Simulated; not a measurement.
# Graphene on SnS2: bands of a van der Waals stack, part 4 of 4

Wanted: the spectral function of graphene on SnS2 in each sheet's zone. Spin–orbit coupling is left out of the bands unless a step names it.

DFT, LDA, plane-wave PAW, default files, scalar-relativistic.

So far, work function, upper face (eV): step 2 (relaxation) 4.57; step 3 (effective bands) 4.71.

## (4) Unfolding onto the lower sheet

The supercell folds the bands of 4 small cells together. Projecting each state on the small cell's wave vectors undoes that and gives the initial-state part of what angle-resolved photoemission maps, without matrix elements.

Contents of input.yaml:

```yaml
crystal:
  lattice:
    - [7.35984688, 0.0, 0.0]
    - [-3.67992344, 6.373814366, 0.0]
    - [0.0, 0.0, 20.272064295]
  atoms:
    - { symbol: C, position: [0.2221933859, 0.7778066141, 0.6483747258] }
    - { symbol: C, position: [0.2221933859, 0.4443867718, 0.6483747258] }
    - { symbol: C, position: [0.5556132282, 0.7778066141, 0.6483747258] }
    - { symbol: C, position: [0.2222219492, 0.1111109746, 0.6496903398] }
    - { symbol: C, position: [0.5555774601, 0.4444225399, 0.6493282453] }
    - { symbol: C, position: [0.8888890254, 0.7777780508, 0.6496903398] }
    - { symbol: C, position: [0.5555774601, 0.1111549203, 0.6493282453] }
    - { symbol: C, position: [0.8888450797, 0.4444225399, 0.6493282453] }
    - { symbol: C, position: [0.8888890254, 0.1111109746, 0.6496903398] }
    - { symbol: C, position: [0.1110570343, 0.5555285171, 0.6483533977] }
    - { symbol: C, position: [0.1110901458, 0.2221802916, 0.6493730425] }
    - { symbol: C, position: [0.4444714829, 0.5555285171, 0.6483533977] }
    - { symbol: C, position: [0.1110901458, 0.8889098542, 0.6493730425] }
    - { symbol: C, position: [0.4444428081, 0.2222214041, 0.649664831] }
    - { symbol: C, position: [0.7777785959, 0.5555571919, 0.649664831] }
    - { symbol: C, position: [0.4444714829, 0.8889429657, 0.6483533977] }
    - { symbol: C, position: [0.7777785959, 0.2222214041, 0.649664831] }
    - { symbol: C, position: [0.7778197084, 0.8889098542, 0.6493730425] }
    - { symbol: S, position: [0.3339481394, 0.1669740697, 0.4967397902] }
    - { symbol: S, position: [0.3333333333, 0.6666666667, 0.4971340805] }
    - { symbol: S, position: [0.8330259303, 0.1669740697, 0.4967397902] }
    - { symbol: S, position: [0.8330259303, 0.6660518606, 0.4967397902] }
    - { symbol: Sn, position: [0.1667988953, 0.3335977906, 0.4256269592] }
    - { symbol: Sn, position: [0.1667988953, 0.8332011047, 0.4256269592] }
    - { symbol: Sn, position: [0.6666666667, 0.3333333333, 0.4252973123] }
    - { symbol: Sn, position: [0.6664022094, 0.8332011047, 0.4256269592] }
    - { symbol: S, position: [0.0, 0.0, 0.354946485] }
    - { symbol: S, position: [0.0002963478, 0.5001481739, 0.354746776] }
    - { symbol: S, position: [0.4998518261, -0.0002963478, 0.354746776] }
    - { symbol: S, position: [0.4998518261, 0.5001481739, 0.354746776] }
kpoints:
  mp_grid: { grid: [6, 6, 1] }
scf:
  occupations: { method: fermi_dirac, width: 0.05 }
  n_extra_bands: 24
hamiltonian:
  xc: lda
  pseudopotentials: { kind: paw }
output:
  forces: true
  write_potential: true
  volumetric_format: []
  eigenstates:
    kpoints:
      - [-0.33333333, -0.33333333, 0.0]
      - [-0.375, -0.375, 0.0]
      - [-0.41666667, -0.41666667, 0.0]
      - [-0.45833333, -0.45833333, 0.0]
      - [0.5, 0.5, 0.0]
      - [0.45833333, 0.45833333, 0.0]
      # [... 29 more points ...]
      - [-0.25, 0.5, 0.0]
      - [-0.29166667, -0.41666667, 0.0]
    e_range: [-6.0, 4.0]
    unfold:
      supercell_matrix: [[2, 0, 0], [0, 2, 0], [0, 0, 1]]
      layers: { axis: 3, edges: [0.019444, 0.573251, 0.984991] }
efield:
  axis: 3
  dipole_correction: true
```

Launch:

```
> dft run input.yaml --threads 4 --pin off --max-ram 20480MiB --backend cpu --events-out ev --progress --plain --runs-dir out
```

Numbers of over 12 decimals in the logs are rounded to 6 here.

What it wrote:

```text
[...]
Crystal: 30 atoms, lattice volume = 950.969 Å³
Basis set: ecut = 420 eV, 18583 PW (Γ)
Bands: 112, of which v1, the nominal top of the filled ones, is band 88 counted from 1 (87 counted from 0)
Symmetry: 6 space group operations
[...]
k-points: 7 of 36 (time reversal used)
[...]
SCF iter   1: F=—  HF=-34852.331539 eV  |F-HF|=—  |Δ(HF+E_count)|=         —  Δρ=5.41e-3  dr2=4.42e-1  ethr=1.77e-3  p=0.371 e·Å  D=7.05e-2 V/Å  ΔV_dip=-1.43 eV  dr2_dipole=1.02e-1  V_vac-E_F(+/−)=4.40/5.84 eV  ⟨swp⟩=7.9  Hψ=3682  notcnv=0  defer=45
[...]
SCF iter  11: F=-34852.199933 eV  HF=-34852.199933 eV  |F-HF|=3.42e-9  |Δ(HF+E_count)|=   2.55e-8  Δρ=6.18e-7  dr2=6.02e-9  ethr=5.68e-11  p=0.211 e·Å  D=4.02e-2 V/Å  ΔV_dip=-0.81 eV  dr2_dipole=1.45e-10  V_vac-E_F(+/−)=4.71/5.53 eV  ⟨swp⟩=26.6  Hψ=7581  notcnv=0
SCF 1 converged in 11 iterations: F = -34852.199933 eV  dr2 = 6.02e-9
[...]
SCF converged after 11 iterations
Free energy (F): -34852.199933 eV
[...]
Internal energy: -34852.188437 eV  (E = F + TS)
E sigma→0 (E₀):  -34852.194185 eV
Entropy (-TS):   -0.011496 eV (-0.383 meV/atom)
Fermi energy:    0.458592 eV
Dipole field:    D = 0.040162 V/Å  (p = 0.211069 e·Å, saw-weighted, corrected)
Work function:   Φ+ = 4.7128 eV   Φ− = 5.5269 eV
[...]
--- Forces (eV/Å), atoms counted from 1 ---
  atom   1  C      0.00575735    -0.00332401     0.03027182
  atom   2  C      0.00000000     0.00664801     0.03027182
  atom   3  C     -0.00575735    -0.00332401     0.03027182
  atom   4  C     -0.00416452    -0.00240438     0.04588673
  atom   5  C      0.00440048    -0.00254062     0.04596780
  atom   6  C      0.00000000     0.00480877     0.04588673
  atom   7  C      0.00000000     0.00508124     0.04596780
  atom   8  C     -0.00440048    -0.00254062     0.04596780
  atom   9  C      0.00416452    -0.00240438     0.04588673
  atom  10  C     -0.00491060    -0.00283514     0.04474056
  atom  11  C      0.00000000    -0.01669744     0.03556550
  atom  12  C      0.00491060    -0.00283514     0.04474056
  atom  13  C     -0.01446041     0.00834872     0.03556550
  atom  14  C      0.00486319     0.00280776     0.04257462
  atom  15  C      0.00000000    -0.00561553     0.04257462
  atom  16  C      0.00000000     0.00567028     0.04474056
  atom  17  C     -0.00486319     0.00280776     0.04257462
  atom  18  C      0.01446041     0.00834872     0.03556550
  atom  19  S     -0.00521756    -0.00301236    -0.04726534
  atom  20  S      0.00000000     0.00000000    -0.06404798
  atom  21  S      0.00521756    -0.00301236    -0.04726534
  atom  22  S     -0.00000000     0.00602472    -0.04726534
  atom  23  Sn    -0.00000000    -0.00309130    -0.03325268
  atom  24  Sn    -0.00267714     0.00154565    -0.03325268
  atom  25  Sn    -0.00000000     0.00000000    -0.03559191
  atom  26  Sn     0.00267714     0.00154565    -0.03325268
  atom  27  S     -0.00000000    -0.00000000    -0.09933966
  atom  28  S      0.00199057     0.00114926    -0.09770496
  atom  29  S     -0.00000000    -0.00229852    -0.09770496
  atom  30  S     -0.00199057     0.00114926    -0.09770496
  max |Σ_I F_I| component: 1.37e-3 eV/Å
--- Band table (eV; the first three rows and the last of 7) ---
  k-point 0: bands = [... 84 lower, -1.1953, -1.1953, 0.4542, 0.4542, 0.4689, 0.6342, 0.6342, 0.6378, ... 20 higher]
  k-point 1: bands = [... 84 lower, -1.2864, -1.1117, -0.2541, -0.2486, 0.5941, 0.7759, 0.7802, 1.5010, ... 20 higher]
  k-point 2: bands = [... 84 lower, -1.2171, -1.0747, -1.0129, -0.9882, 0.9540, 1.3899, 1.3904, 1.7840, ... 20 higher]
  k-point 6: bands = [... 84 lower, -1.4135, -1.2692, -1.1817, -1.1117, 1.6872, 1.6938, 1.7491, 1.7954, ... 20 higher]
```

Run time: 4.4 min. Hardware: 4 threads of Arm Neoverse V1, shared host; peak memory 3.9 GiB; 18 min of CPU time.

A(k,E), total over k along the path and E. Zero: Fermi level.

Ten even steps from '0' (0.0 eV⁻¹) to '9' (5.8 eV⁻¹), each cell a mean:
```
210001220000100001121000000012
111111223310000210002000000111
333322210132013223100100011333
000000000002330000210110113000
000000000000000000022111220000
000000000000000000001336300000
000000000000000000000021100000
000000000000000000000100110000
000000000000000000000100010000
000111000001111111111000002000
233323433467774334566655432332
542134457766987543322222356445
013564443136346522210000001310
003411321151002362111012100110
033013100510001226412322221011
630021003300000211466533332115
411420034000000020015543213465
146333341000000002020031344641
663234410000000001310004564245
434212210000000000210022224545
763443100000000001122221133367
123310210000000001003656323311
```
Columns: k along the path (Å⁻¹) from 0 to 2.69; rows upwards: E (eV) from -5.7 to 1.98.

A(k,E), top over k along the path and E. Zero: Fermi level.

Values in eV⁻¹, 12 rows by 16 columns, each cell a mean:
```
0.71 0.27 0.30 0.87 0.35 0.09 0.01 0.02 0.18 0.44 0.86 0.23 0.02 0.06 0.35 0.69
0.11 0.05 0.05 0.14 0.09 0.13 0.06 0.12 0.07 0.08 0.08 0.81 0.09 0.53 0.20 0.11
0.02 0.01 0.02 0.02 0.02 0.02 0.17 0.07 0.02 0.02 0.03 0.18 1.07 0.19 0.02 0.02
0.01 0.01 0.02 0.02 0.01 0.02 0.10 0.08 0.01 0.01 0.02 0.23 0.65 0.23 0.02 0.01
0.02 0.03 0.04 0.04 0.02 0.08 0.02 0.06 0.04 0.02 0.06 0.41 0.05 0.66 0.06 0.02
0.15 0.20 0.38 0.46 0.16 0.06 0.02 0.03 0.10 0.16 0.36 0.14 0.08 0.20 0.48 0.16
0.22 0.47 1.44 0.90 0.37 0.07 0.07 0.07 0.12 0.63 0.49 0.10 0.10 0.13 0.56 0.23
0.41 1.61 0.38 0.12 0.29 0.17 0.12 0.11 0.24 0.36 0.67 0.62 0.87 0.70 0.38 0.51
2.17 0.38 0.18 0.18 0.11 0.25 0.07 0.14 0.31 0.08 0.47 1.16 0.25 0.46 0.83 1.90
1.42 1.44 1.23 0.40 0.21 0.16 0.16 0.23 0.10 0.11 0.51 0.50 0.65 0.95 2.02 1.46
1.24 0.77 0.38 0.59 0.20 0.11 0.32 0.18 0.07 0.42 0.34 0.31 1.75 1.50 1.13 1.48
0.41 0.82 0.68 0.94 0.10 0.13 0.15 0.15 0.11 0.67 0.24 1.88 2.08 1.28 0.47 0.25
```
Columns: k along the path (Å⁻¹) from 0 to 2.69; rows upwards: E (eV) from -5.7 to 1.98.

A(k,E), bottom over k along the path and E. Zero: Fermi level.

Ten even steps from '_' (0.0 eV⁻¹) to '@' (5.7 eV⁻¹), each cell a mean:
```
________________________..__________________________________
..____........::----__________....__________________________
--------::::::..__..--::__..--::::::..________________------
______________________::----________::..____________::______
______________________________________::::..____..::________
________________________________________..------::__________
____________________________________________________________
____________________________________________________________
____________________________________________________________
________....__________................______________________
::----::::::::--::==**##%%##==------==++++++++++==::..::::::
++--..__....::==**##++**@@%%**++----::::::::::::--++++--==++
__..::----------::..--**--==**++::__________________....____
______......--::____++..____::--**..________________________
__________::..____++..______......**==..__......____________
________::..____--::__________::....==**==::::::----..______
______::..____----______________::____..--==----::__::..____
__..::..__..----..________________::________....::::..::..__
..--::::--::::..__________________....____________......--::
--::::::__::..______________________::..____________::::..--
**++::::--..__________________________::::____________::++**
__..::::________________________________....______..::--..__
```
Columns: k along the path (Å⁻¹) from 0 to 2.69; rows upwards: E (eV) from -5.7 to 1.98.

Peaks of A(k,E) at the labelled points: for each region the eleven nearest the zero at most, each over 6 % of that point's highest, and the highest may be left out; weight and spread sum the levels within three half widths or 0.3 eV, so near peaks share levels. Peaks of the spectral function, the first 40 of 57 rows:

```csv
point,weight on,E (eV),A (1/eV),weight near the peak,rms spread of levels (eV)
K,total,-5.16,6.913,1.992,0.035
K,total,-4.7,5.805,2.327,0.066
K,total,-4.6,6.608,2.327,0.066
K,total,-3.58,7.62,2.579,0.057
K,total,-2.02,5.013,2.023,0.075
K,total,-1.88,4.923,2.03,0.077
K,total,1.24,4.185,1.062,0.015
K,total,1.78,1.816,0.573,0.051
K,top,-5.48,0.482,0.148,0.128
K,top,-4.6,5.353,1.365,0.022
K,top,-3.58,6.821,2.272,0.056
K,top,-1.88,0.575,0.196,0.093
K,top,1.78,1.698,0.565,0.051
K,bottom,-5.16,6.55,1.928,0.035
K,bottom,-4.72,4.05,0.962,0.003
K,bottom,-3.66,0.965,0.307,0.058
K,bottom,-2.02,4.647,1.834,0.075
K,bottom,-1.88,4.349,1.834,0.074
K,bottom,1.24,3.863,0.981,0.01
Γ,total,-4.7,0.815,0.357,0.089
Γ,total,-4.54,0.892,0.357,0.089
Γ,total,-2.08,9.605,3.01,0.057
Γ,total,-1.66,8.307,2.016,0.018
Γ,total,0.18,0.9,0.205,0.033
Γ,total,0.78,4.027,0.999,0
Γ,top,-5.64,0.48,0.124,0.06
Γ,top,-4.7,0.792,0.355,0.089
Γ,top,-4.54,0.865,0.355,0.089
Γ,top,-3.32,0.125,0.027,0.003
Γ,top,-2.86,0.339,0.083,0
Γ,top,-2.18,0.144,0.035,0.027
Γ,top,-1.86,0.073,0.019,0.1
Γ,top,0.18,0.791,0.204,0.033
Γ,top,0.78,0.109,0.024,0
Γ,bottom,-2.08,9.537,2.961,0.054
Γ,bottom,-1.66,8.281,1.998,0.005
Γ,bottom,0.78,3.918,0.975,0
M,total,-5.64,8.149,2.959,0.136
M,total,-4.7,4.539,1.881,0.089
M,total,-4.54,4.493,1.881,0.089
```

From the Fermi level. The planar mean, electrostatic potential by z:

z (Å), planar mean, electrostatic potential (eV) and a bar from the least value:
```
      0.0        5.1 ##############################
      0.5        5.3 ##############################
      1.0        5.5 ##############################
      1.5        5.5 ##############################
      2.0        5.5 ##############################
      2.5        5.5 ##############################
      3.0        5.5 ##############################
      3.5        5.5 ##############################
      4.0        5.5 ##############################
      4.5        5.5 ##############################
      5.0        5.5 ##############################
      5.5        5.3 ##############################
      6.0        4.5 #############################
      6.5        0.8 #########################
      7.0       -4.8 ####################
      7.5       -6.3 ##################
      8.0       -5.5 ###################
      8.5       -2.3 ######################
      9.0       -3.9 #####################
      9.5       -6.1 ###################
     10.0       -5.9 ###################
     10.5       -2.8 ######################
     11.0        3.1 ############################
     11.5        4.4 #############################
     12.0        3.4 ############################
     12.5       -3.4 #####################
     13.0      -25.3 
     13.5      -17.7 #######
     14.0        0.4 #########################
     14.5        4.0 ############################
     15.0        4.6 #############################
     15.5        4.7 #############################
     16.0        4.7 #############################
     16.5        4.7 #############################
     17.0        4.7 #############################
     17.5        4.7 #############################
     18.0        4.7 #############################
     18.5        4.7 #############################
     19.0        4.7 #############################
     19.5        4.8 #############################
     20.0        5.0 #############################
```

Regions along c: top from 11.6 to 20.0 Å, bottom from 0.4 to 11.6 Å.

States with weight above 0.08 nearest the zero at K of the zone, within the window kept, -6.0 to 2.0 eV (levels that the program groups as degenerate share a row):

```
E (eV)  weight, total  weight, top  weight, bottom
 -4.59           0.44         0.44            0.00
 -3.68           0.87         0.69            0.18
 -3.58           0.85         0.79            0.06
 -3.54           0.85         0.79            0.06
 -2.02           0.93         0.02            0.91
 -1.87           0.96         0.11            0.85
  1.24           0.97         0.02            0.95
  1.74           0.20         0.20            0.00
  1.79           0.19         0.18            0.01
  1.86           0.18         0.18            0.00
```

States with weight above 0.08 nearest the zero at Γ of the zone, within the window kept, -6.0 to 2.0 eV (levels that the program groups as degenerate share a row):

```
E (eV)  weight, total  weight, top  weight, bottom
 -4.71           0.11         0.11            0.00
 -4.53           0.13         0.13            0.00
 -2.85           0.08         0.08            0.00
 -2.19           1.00         0.03            0.96
 -2.07           2.00         0.00            2.00
 -1.65           2.00         0.00            2.00
  0.18           0.10         0.10            0.00
  0.18           0.10         0.10            0.00
  0.78           1.00         0.02            0.97
```

States with weight above 0.08 nearest the zero at M of the zone, within the window kept, -6.0 to 2.0 eV (levels that the program groups as degenerate share a row):

```csv
E (eV),"weight, total","weight, top","weight, bottom"
-3.32,0.33,0.03,0.30
-2.85,0.64,0.64,0.00
-1.86,0.66,0.03,0.63
-1.85,0.33,0.01,0.32
-1.78,0.67,0.01,0.66
-1.76,0.33,0.00,0.33
0.00,0.67,0.03,0.64
0.01,0.33,0.00,0.33
0.18,0.63,0.61,0.03
0.18,0.63,0.60,0.04
```

The largest force component on a free atom is 0.099 eV/Å. The relaxation held a dispersion term that this run leaves out, so the two needn't agree; the term doesn't enter the levels. The work function differs by 0.15 eV from that of the relaxation's coarser mesh, a measure of the mesh error.

## (5) Summary of results

| Quantity | Value |
| --- | --- |
| least gap of the main run, on its meshes and path | under 0.05 eV or none |
| work function, upper face | 4.71 eV |
| strongest listed peak within 13 eV of the zero, at 1486.7 eV | 12.5 eV binding, mostly S 3s |
| strongest listed peak within 13 eV of the zero, at 21.2 eV | 6.4 eV binding, mostly C 2p |

**Reading.** Graphene on SnS2 has no clear gap on its mesh. At 21.2 eV the valence spectrum has its highest listed peaks within 10.8 eV at 3.5 eV (C 2p), 4.5 eV (C 2p), 5.2 eV (C 2p), 6.4 eV (C 2p) and 7.2 eV (C 2p). At 1486.7 eV the valence spectrum has its highest listed peaks within 23.8 eV at 1.9 eV (S 3p), 12.5 eV (S 3s), 13.9 eV (mixed, S 3s leading), 14.7 eV (mixed, S 3s leading) and 22.1 eV (Sn 4d). The shell named is the one with most of the intensity, cross sections included, not always the one with most states there. In the main run, from 1486.7 eV towards hard X-rays the S 3s share grows by 12 points, as its cross section falls more slowly with photon energy than those of the shells it gains on. With unfolded onto the lower sheet's zone, the work function stays within 0.02 eV. Semilocal functionals put filled localised shells such as Sn 4d too near the top of the filled states. Spin–orbit coupling is left out, which matters for the heavy atoms here. Unfolded onto one sheet's zone, the other sheet's bands appear as copies of varying weight, since they don't share its period.

[Logs are printed without paths, hosts, clocks, repeated set-up lines and the standing remarks that a program may print on its own settings, such as how far it seeks lower states.]

[Hosts, paths, dates, database ids (printed as entryN), source tags and the programs' standing remarks are cut or masked in the printed files.]

[Maps of the electrostatic potential energy from the program leave out the sawtooth potential of an applied field or a dipole correction, so their vacuum need not be flat; work functions include it.]
